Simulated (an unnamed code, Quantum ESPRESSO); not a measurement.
# F-CC-F chair, 1 layer: the energy at a withheld member of a series

How the rows were computed: Quantum ESPRESSO 7.5, PBE, GBRV ultrasoft. Cell and atoms are first relaxed; each strained cell is then held and the atoms relax in it. A periodic run with 15 Å of vacuum in the starting cell gives the vacuum levels, and bands follow along a path. The series steps biaxial strain. Energies count from the lowest.

| biaxial strain | energy (eV) |
| --- | --- |
| -4 % | 0.1740 |
| -3 % | 0.0953 |
| -2 % | 0.0413 |
| -1 % | 0.0102 |
| 1 % | 0.0089 |
| 2 % | 0.0354 |
| 3 % | 0.0777 |
| 4 % | 0.1344 |

One more run was made and is withheld. What is the energy at 0 %?

By hand: The rows at -1 % and 1 % give a slope of (0.0089 − (0.0102))/(1 − (−1)) = −0.00065, so a straight line gives 0.0095 eV. A parabola through these and the row at -2 % gives −0.0006 eV.

**The withheld run.** 0.0000 eV. The line misses by +0.0095 and the parabola by −0.0006 eV. The parabola does better.

**Limits.** Semilocal gaps are too small; the 1×1 cell can't ripple over many cells under compression as a free sheet would. No spin-orbit coupling.

Measured cost of this study's runs, whether or not they are used above (PBE, CF, 4 atoms), all on 4 MPI ranks of Arm Neoverse V1, shared host:

| program | run | k-mesh | cutoff | runs | wall time |
| --- | --- | --- | --- | --- | --- |
| Quantum ESPRESSO's pw.x | relaxation of atoms | 12×12×1 | 50 Ry | 9 | 7.2 to 19 s each |
| Quantum ESPRESSO's pw.x | SCF | 12×12×1 | 40 Ry | 9 | 3.6 to 6.1 s each |
| Quantum ESPRESSO's pp.x | post-processing | – | – | 9 | 0.7 to 0.71 s each |
| Quantum ESPRESSO's pw.x | bands at fixed density | – | 40 Ry | 9 | 3.8 to 6.2 s each |

Each time is that of one step. Some steps read the files of earlier runs, which need not all be listed here.
